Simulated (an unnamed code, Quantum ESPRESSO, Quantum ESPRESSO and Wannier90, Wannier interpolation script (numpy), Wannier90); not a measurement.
# free-standing triangular Fe monolayer, spacing 3.024 A: intrinsic Hall effects

Wanted: a Wannier model of free-standing triangular Fe monolayer, spacing 3.024 A with spin–orbit coupling, checked against the run, and its Hall response.

Calculated with Quantum ESPRESSO and Wannier90; PBEsol, plane waves, spinors with spin–orbit coupling; Wannier interpolation.

**1. Set-up**

The cell holds 1 atom: 1 Fe. Cell: a = 3.024 Å, b = 3.024 Å, c = 14.000 Å, α = 90.0°, β = 90.0°, γ = 120.0°. model lattice. Vacuum lies along c.

 

**2. SCF on spinors**

Without spin–orbit coupling the anomalous Hall conductivity of a collinear magnet vanishes, so the run uses two-component states. It also sets the energy scale for the windows of the Wannier step. With the coupling on, the direction of the moments lowers the symmetry and decides which components may be finite.

Starting order: parallel moments, majority spin along (0.00, 0.00, 1.00).

The input, scf.in:

```
&control
  calculation = 'scf', prefix = 'w', outdir = './tmp', pseudo_dir = './pseudo'
/
&system
  ibrav = 0, nat = 1, ntyp = 1
  ecutwfc = 77
  occupations = 'smearing', smearing = 'fd', degauss = 0.003675
  nbnd = 29
  noncolin = .true., lspinorb = .true.
  starting_magnetization(1) = 0.262, angle1(1) = 0.0000, angle2(1) = 0.0000
/
&electrons
  conv_thr = 1e-09, mixing_beta = 0.4, mixing_mode = 'plain', electron_maxstep = 100
/
CELL_PARAMETERS angstrom
 3.02400000 0.00000000 0.00000000
 -1.51200000 2.61886100 0.00000000
 0.00000000 0.00000000 14.00000000
ATOMIC_SPECIES
 Fe 1.0 Fe.upf
ATOMIC_POSITIONS crystal
 Fe 0.00000000 0.00000000 0.50000000
K_POINTS automatic
 8 8 1 0 0 0
```

Command:

```
$ OMP_NUM_THREADS=1 mpirun -n 2 pw.x -nk 2 -in scf.in > scf.out
```

Output:

```text
[excerpt: banner, timings and solver notes left out]
Program PWSCF v.7.5 starts
     bravais-lattice index     =            0
     lattice parameter (alat)  =       5.7145  a.u.
     unit-cell volume          =     748.2020 (a.u.)^3
     number of atoms/cell      =            1
     number of atomic types    =            1
     number of electrons       =        16.00
     number of Kohn-Sham states=           29
     kinetic-energy cutoff     =      77.0000  Ry
     charge density cutoff     =     308.0000  Ry
     scf convergence threshold =      1.0E-09
     mixing beta               =       0.4000
     number of iterations used =            8  plain     mixing
     Exchange-correlation= PBESOL
                           (   1   4  10   8   0   0   0)
     Noncollinear calculation with spin-orbit
     celldm(1)=   5.714532  celldm(2)=   0.000000  celldm(3)=   0.000000
     celldm(4)=   0.000000  celldm(5)=   0.000000  celldm(6)=   0.000000
     crystal axes: (cart. coord. in units of alat)
               a(1) = (   1.000000   0.000000   0.000000 )
               a(2) = (  -0.500000   0.866025   0.000000 )
               a(3) = (   0.000000   0.000000   4.629630 )
     reciprocal axes: (cart. coord. in units 2 pi/alat)
               b(1) = (  1.000000  0.577350 -0.000000 )
               b(2) = (  0.000000  1.154700  0.000000 )
               b(3) = (  0.000000 -0.000000  0.216000 )
     PseudoPot. # 1 for Fe read from file:
     ./pseudo/Fe.upf
     Pseudo is Norm-conserving + core correction, Zval = 16.0
     Generated using ONCVPSP code by D. R. Hamann
     atomic species   valence    mass     pseudopotential
     Fe               16.00     1.00000     Fe( 1.00)
     24 Sym. Ops., with inversion, found
   Cartesian axes
     site n.     atom                  positions (alat units)
         1        Fe     tau(   1) = (   0.0000000   0.0000000   2.3148148  )
     number of k points=    10  Fermi-Dirac smearing, width (Ry)=  0.0037
                       cart. coord. in units 2pi/alat
        k(    1) = (   0.0000000   0.0000000   0.0000000), wk =   0.0156250
        k(    2) = (   0.0000000   0.1443376   0.0000000), wk =   0.0937500
        k(    3) = (   0.0000000   0.2886751   0.0000000), wk =   0.0937500
        k(    4) = (   0.0000000   0.4330127   0.0000000), wk =   0.0937500
        k(    5) = (   0.0000000  -0.5773502   0.0000000), wk =   0.0468750
        k(    6) = (   0.1250000   0.2165063   0.0000000), wk =   0.0937500
        k(    7) = (   0.1250000   0.3608439   0.0000000), wk =   0.1875000
        k(    8) = (   0.1250000   0.5051815   0.0000000), wk =   0.1875000
[... cut ...]
          k = 0.1250 0.3608 0.0000 (  8532 PWs)   bands (ev):
   -90.0843 -86.8092 -56.8664 -56.8348 -55.6703 -53.2517 -52.9109 -52.3746
    -4.8642  -4.4527  -4.4507  -4.0001  -3.9304  -3.3827  -2.8339  -1.7769
    -1.6781  -0.9209  -0.8473  -0.2419   1.7290   2.2796   4.4245   4.4403
     5.6398   5.6788   5.7016   5.9480   6.1151
          k = 0.1250 0.5052 0.0000 (  8560 PWs)   bands (ev):
   -90.0834 -86.8081 -56.8657 -56.8406 -55.6768 -53.2587 -52.9099 -52.3823
    -4.8449  -4.5720  -4.4445  -4.0583  -3.5794  -2.5140  -1.8725  -1.2181
    -1.0133  -0.8462  -0.6726   0.4748   2.2807   3.3299   3.6456   4.1725
     6.4755   6.4900   6.8699   7.1003   7.6495
          k = 0.2500 0.4330 0.0000 (  8558 PWs)   bands (ev):
   -90.0834 -86.8081 -56.8657 -56.8405 -55.6769 -53.2586 -52.9099 -52.3824
    -4.6122  -4.4925  -4.4233  -4.1473  -3.9601  -2.1884  -1.8575  -1.7607
    -1.1594  -1.0378  -0.6818   0.6301   3.4245   3.9606   4.4260   4.9333
     5.2251   5.6480   6.1665   6.1714   7.3246
          k = 0.2500 0.5774 0.0000 (  8564 PWs)   bands (ev):
   -90.0830 -86.8077 -56.8653 -56.8429 -55.6797 -53.2614 -52.9095 -52.3857
    -4.5741  -4.4728  -4.3693  -4.2411  -3.9483  -2.0027  -1.6897  -1.5313
    -1.3163  -0.6151   1.2576   1.7195   2.1253   2.8732   4.3159   5.0083
     5.0662   5.7232   6.8762   7.0193   8.4087
     the Fermi energy is    -1.4450 ev
!    total energy              =    -250.18040943 Ry
     estimated scf accuracy    <          3.6E-10 Ry
     smearing contrib. (-TS)   =      -0.00118702 Ry
     internal energy E=F+TS    =    -250.17922241 Ry
     The total energy is F=E-TS. E is the sum of the following terms:
     one-electron contribution =    -550.36864462 Ry
     hartree contribution      =     273.14312527 Ry
     xc contribution           =     -34.98663593 Ry
     ewald contribution        =      62.03293288 Ry
     total magnetization       =    -0.00     0.00     3.15 Bohr mag/cell
     absolute magnetization    =     3.33 Bohr mag/cell
     convergence has been achieved in  11 iterations
     XML data file, charge density, pseudopotentials, collected wavefunctions
     Called by init_run:
     Called by electrons:
     Called by c_bands:
     Called by *egterg:
     Called by h_psi:
                                        0.00s GPU  (     225 calls)
     General routines
     Parallel routines
=------------------------------------------------------------------------------=
   JOB DONE.
=------------------------------------------------------------------------------=
=------------------------------------------------------------------------------=
   JOB DONE.
=------------------------------------------------------------------------------=
```

Wall time 45 s (2 MPI ranks of Arm Neoverse V2, shared host); 88 s of CPU time.

Read from the output:

```yaml
fermi_energy: -1.445 eV
magnetization: 0, 0, 3.15 μB
absolute_magnetization: 3.33 μB
```

Spin moment in the sphere by atom:

| atom | x (μB) | y (μB) | z (μB) | size |
| --- | --- | --- | --- | --- |
| Fe1 | 0.00 | 0.00 | 3.21 | 3.21 |

The run ends ferromagnetic, in the typed pattern.

**3. Reference path**

A path that lies mostly off the mesh serves as the test of the interpolation.

The input, bands.in:

```
&control
  calculation = 'bands', prefix = 'w', outdir = './tmp', pseudo_dir = './pseudo', verbosity = 'low'
/
&system
  ibrav = 0, nat = 1, ntyp = 1
  ecutwfc = 77
  occupations = 'smearing', smearing = 'fd', degauss = 0.003675
  nbnd = 29
  noncolin = .true., lspinorb = .true.
  starting_magnetization(1) = 0.262, angle1(1) = 0.0000, angle2(1) = 0.0000
/
&electrons
  conv_thr = 1e-09, mixing_beta = 0.4, mixing_mode = 'plain', electron_maxstep = 100, diago_full_acc = .true.
/
CELL_PARAMETERS angstrom
 3.02400000 0.00000000 0.00000000
 -1.51200000 2.61886100 0.00000000
 0.00000000 0.00000000 14.00000000
ATOMIC_SPECIES
 Fe 1.0 Fe.upf
ATOMIC_POSITIONS crystal
 Fe 0.00000000 0.00000000 0.50000000
K_POINTS crystal_b
4
 0.00000000 0.00000000 0.00000000 10
 0.49999999 0.00000002 0.00000000 10
 0.33333332 0.33333336 0.00000000 10
 0.00000000 0.00000000 0.00000000 10
```

Command:

```
$ OMP_NUM_THREADS=1 mpirun -n 2 pw.x -nk 2 -in bands.in > bands.out
```

Output:

```text
[excerpt: banner, timings and solver notes left out]
[banner, memory and clock lines left out]
     bravais-lattice index     =            0
     lattice parameter (alat)  =       5.7145  a.u.
     unit-cell volume          =     748.2020 (a.u.)^3
     number of atoms/cell      =            1
     number of atomic types    =            1
     number of electrons       =        16.00
     number of Kohn-Sham states=           29
     kinetic-energy cutoff     =      77.0000  Ry
     charge density cutoff     =     308.0000  Ry
     Exchange-correlation= PBESOL
[...]
-1.2239  -1.1003  -1.0542  -0.9341  -0.7076  -0.4363   2.1637   2.2173
     3.2885   3.3157   3.6930   3.8420   6.7853
          k = 0.0000 0.0000 0.0000 (  8407 PWs)   bands (ev):
   -90.0873 -86.8125 -56.8690 -56.8175 -55.6507 -53.2308 -52.9141 -52.3513
    -6.2500  -5.7528  -4.7127  -4.1837  -4.0631  -3.8881  -3.8233  -1.3481
    -1.2182  -1.1092  -1.0372  -0.8462  -0.7307  -0.6692   2.0925   2.1483
     3.2095   3.2398   3.6233   3.7759   6.7091
     XML data file, pseudopotentials, collected wavefunctions
                                        0.00s GPU  (     939 calls)
                                        0.00s GPU  (     939 calls)
```

Wall time 88 s (2 MPI ranks); 2.9 min of CPU time.

**4. Non-self-consistent run**

This interface needs every point of a uniform mesh, without symmetry, and many empty states for the outer window.

The input, nscf.in:

```
&control
  calculation = 'nscf', prefix = 'w', outdir = './tmp', pseudo_dir = './pseudo', verbosity = 'low'
/
&system
  ibrav = 0, nat = 1, ntyp = 1
  ecutwfc = 77
  occupations = 'smearing', smearing = 'fd', degauss = 0.003675
  nbnd = 89
  noncolin = .true., lspinorb = .true.
  starting_magnetization(1) = 0.262, angle1(1) = 0.0000, angle2(1) = 0.0000
  nosym = .true., noinv = .true.
/
&electrons
  conv_thr = 1e-09, mixing_beta = 0.4, mixing_mode = 'plain', electron_maxstep = 100, diago_full_acc = .true.
/
CELL_PARAMETERS angstrom
 3.02400000 0.00000000 0.00000000
 -1.51200000 2.61886100 0.00000000
 0.00000000 0.00000000 14.00000000
ATOMIC_SPECIES
 Fe 1.0 Fe.upf
ATOMIC_POSITIONS crystal
 Fe 0.00000000 0.00000000 0.50000000
K_POINTS crystal
25
 0.0000000000 0.0000000000 0.0000000000 0.04000000
 0.0000000000 0.2000000000 0.0000000000 0.04000000
 0.0000000000 0.4000000000 0.0000000000 0.04000000
 ... (the rest of the uniform mesh)
```

Command:

```
$ OMP_NUM_THREADS=1 mpirun -n 2 pw.x -nk 2 -in nscf.in > nscf.out
```

Output:

```text
[excerpt: banner, timings and solver notes left out]
[banner, memory and clock lines left out]
     bravais-lattice index     =            0
     lattice parameter (alat)  =       5.7145  a.u.
     unit-cell volume          =     748.2020 (a.u.)^3
     number of atoms/cell      =            1
     number of atomic types    =            1
     number of electrons       =        16.00
     number of Kohn-Sham states=           89
     kinetic-energy cutoff     =      77.0000  Ry
     charge density cutoff     =     308.0000  Ry
[...]
18.2373  18.2649  18.2682  18.2870  18.3017  18.3103  18.4059  18.4463
    19.0952  19.5630  20.7202  21.2391  21.4180  21.4503  21.9567  21.9846
    23.2833  23.3533  23.3594  23.3720  23.4124  23.5746  23.5790  23.6978
    23.9966  24.0562  24.1541  24.2895  26.5057  26.5303  26.6658  26.6754
    27.7100
     the Fermi energy is    -1.4800 ev
     (compare with:    -1.4450 eV, computed in scf)
     XML data file, pseudopotentials, collected wavefunctions
                                        0.00s GPU  (     691 calls)
                                        0.00s GPU  (     691 calls)
```

It took 4.7 min on 2 MPI ranks; 9.4 min of CPU time.

**5. The interface to Wannier90**

Overlaps between neighbouring points give spreads and the position operator; the spin matrices serve the spin current.

The input, pw2wan.in:

```
&inputpp
  outdir = './tmp', prefix = 'w', seedname = 'w'
  write_mmn = .true., write_amn = .true., write_spn = .true., spn_formatted = .true.
/
```

Command:

```
$ OMP_NUM_THREADS=1 mpirun -n 2 pw2wannier90.x -in pw2wan.in > pw2wannier90.out
```

Output:

```text
[excerpt: banner, timings and solver notes left out]
[banner, memory and clock lines left out]
     Reading nscf_save data
     ./tmp/w.save/
     IMPORTANT: XC functional enforced from input :
     Exchange-correlation= PBESOL
                           (   1   4  10   8   0   0   0)
     Any further DFT definition will be discarded
     Please, verify this is what you really want
     Reading collected, re-writing distributed wavefunctions
      Spin CASE ( non-collinear )
  Wannier mode is: standalone
  -----------------
  *** Reading nnkp
  -----------------
[...]
0.000000    0.000000    2.314815  1  1  1    1.000000
[... cut ...]
  *** Compute  A projections
  Number of local k points =       25
  AMN calculated
  ---------------
  *** Compute  M
  ---------------
  Number of local k points =       25
  MMN calculated
  ------------------
  *** Compute  Spin
  ------------------
  Number of local k points =       25
  SPIN calculated
  *** Orbital terms are not computed
  *** SHC terms are not computed
  ----------------
  *** Write bands
  ----------------
  *** Plot info is not printed
  *** Parity info is not printed
  ------------
  *** Stop pp
  ------------
     Internal routines:
     Internal routines:
```

It took 38 s on 2 MPI ranks; 76 s of CPU time.

**6. Wannier90**

Wannier90 first disentangles the subspace, then fixes the gauge.

The input, w.win:

```
num_wann = 18
num_bands = 81
exclude_bands = 1-8
dis_win_max = 25.29
dis_froz_max = 1.55
dis_num_iter = 200
dis_conv_tol = 1e-7
dis_mix_ratio = 0.8
num_iter = 200
conv_tol = 1e-6
conv_window = 4
num_print_cycles = 50
guiding_centres = true
spinors = true
spn_formatted = true
write_u_matrices = true
begin projections
f=0.000000,0.000000,0.500000:s;p;d
end projections
begin unit_cell_cart
ang
 3.02400000 0.00000000 0.00000000
 -1.51200000 2.61886100 0.00000000
 0.00000000 0.00000000 14.00000000
end unit_cell_cart
begin atoms_frac
Fe 0.00000000 0.00000000 0.50000000
end atoms_frac
mp_grid = 5 5 1
begin kpoints
 0.0000000000 0.0000000000 0.0000000000
 0.0000000000 0.2000000000 0.0000000000
 0.0000000000 0.4000000000 0.0000000000
 ... (the rest of the uniform mesh)
end kpoints
```

Command:

```
$ OMP_NUM_THREADS=1 mpirun -n 2 wannier90.x w > wannier90.out
```

Output:

```text
[excerpt: banners, tables of k-points and intermediate centres left out]
                                    SYSTEM
                                    ------
                              Lattice Vectors (Ang)
                    a_1     3.024000   0.000000   0.000000
                    a_2    -1.512000   2.618861   0.000000
                    a_3     0.000000   0.000000  14.000000
                   Unit Cell Volume:     110.87210  (Ang^3)
                        Reciprocal-Space Vectors (Ang^-1)
                    b_1     2.077773   1.199603  -0.000000
                    b_2     0.000000   2.399205   0.000000
                    b_3     0.000000  -0.000000   0.448799
 *----------------------------------------------------------------------------*
 |   Site       Fractional Coordinate          Cartesian Coordinate (Ang)     |
 +----------------------------------------------------------------------------+
 | fe   1   0.00000   0.00000   0.50000   |    0.00000   0.00000   7.00000    |
 *----------------------------------------------------------------------------*
                                ------------
                                K-POINT GRID
                                ------------
             Grid size =  5 x  5 x  1      Total points =   25
 *---------------------------------- MAIN ------------------------------------*
 |  Number of Wannier Functions               :                18             |
 |  Number of Objective Wannier Functions     :                18             |
 |  Number of input Bloch states              :                81             |
 |  Output verbosity (1=low, 5=high)          :                 1             |
[... cut ...]
 +---------------------------------------------------------------------+<-- DIS
[... further iterations ...]
             <<<      Delta < 1.000E-07  over  3 iterations     >>>
             <<< Disentanglement convergence criteria satisfied >>>
        Final Omega_I    15.17145953 (Ang^2)
 +----------------------------------------------------------------------------+
 Writing checkpoint file w.chk... done
 *------------------------------- WANNIERISE ---------------------------------*
[... further iterations ...]
 Initial State
[... further iterations ...]
    100    -0.388E-01     0.4153646487       23.7631071217       1.99  <-- CONV
    150    -0.225E-02     0.0398694671       19.8002911815       2.27  <-- CONV
    200    -0.122E-02     0.0347198155       19.7047914405       2.58  <-- CONV
 Final State
  WF centre and spread    1  ( -0.146520, -0.466677, -6.418143 )     1.45237199
  WF centre and spread    2  (  0.001830,  0.020659, -6.097761 )     1.61548951
  WF centre and spread    3  ( -0.076109, -0.386489,  6.256757 )     1.53897476
  WF centre and spread    4  ( -0.002094, -0.019576,  6.095540 )     1.61735896
  WF centre and spread    5  (  0.621900, -0.011053, -6.819879 )     1.39997663
  WF centre and spread    6  ( -0.622962,  0.032589, -6.997256 )     1.24649132
  WF centre and spread    7  ( -0.125502,  0.470549, -6.506514 )     1.33463963
  WF centre and spread    8  ( -0.031506, -0.623008, -6.973701 )     1.23965072
  WF centre and spread    9  ( -0.006448, -0.057478, -6.993284 )     0.52329780
  WF centre and spread   10  (  0.033428,  0.621754,  6.979366 )     1.24382156
  WF centre and spread   11  (  0.048135, -0.002490,  6.899114 )     0.59773147
  WF centre and spread   12  ( -0.000219, -0.000008,  6.997436 )     0.67379042
  WF centre and spread   13  (  0.050756,  0.443655,  6.583339 )     1.25674654
  WF centre and spread   14  ( -0.000122, -0.000067,  6.995580 )     0.67354108
  WF centre and spread   15  ( -0.392705,  0.024872,  6.986371 )     0.99334454
  WF centre and spread   16  (  0.622634, -0.032303, -6.999379 )     1.24118513
  WF centre and spread   17  (  0.033622, -0.015122, -6.993714 )     0.49459007
  WF centre and spread   18  ( -0.001132,  0.000112, -6.999950 )     0.56178933
  Sum of centres and spreads (  0.006987, -0.000080,-14.006079 )    19.70479145
         Spreads (Ang^2)       Omega I      =    15.171459532
        ================       Omega D      =     0.027730225
                               Omega OD     =     4.505601683
    Final Spread (Ang^2)       Omega Total  =    19.704791440
 Writing checkpoint file w.chk... done
 *---------------------------------------------------------------------------*
 |                               PLOTTING                                    |
 *---------------------------------------------------------------------------*
 *===========================================================================*
 *===========================================================================*
 All done: wannier90 exiting
```

Read from the output:

| Item | Value |
| --- | --- |
| gauge-invariant spread | 15.17 Å² |
| diagonal spread | 0.02773 Å² |
| off-diagonal spread | 4.506 Å² |
| total spread | 19.70 Å² |

[end of part 1 of 3]

[Logs and program files are shortened in this print: banners, set-up blocks, solver, clock and traceback lines can be left out without a mark of their own.]

[Logs are printed without paths, hosts, clocks, repeated set-up lines and the standing remarks that a program may print on its own settings, such as how far it seeks lower states.]

[Hosts, paths, dates, database ids (printed as entryN), source tags and the programs' standing remarks are cut or masked in the printed files.]

[Where a cell is said to come from a database of computed structures, the database is the Materials Project.]

[Lattice constants of own cells that a recipe calls measured were typed without a cited source.]
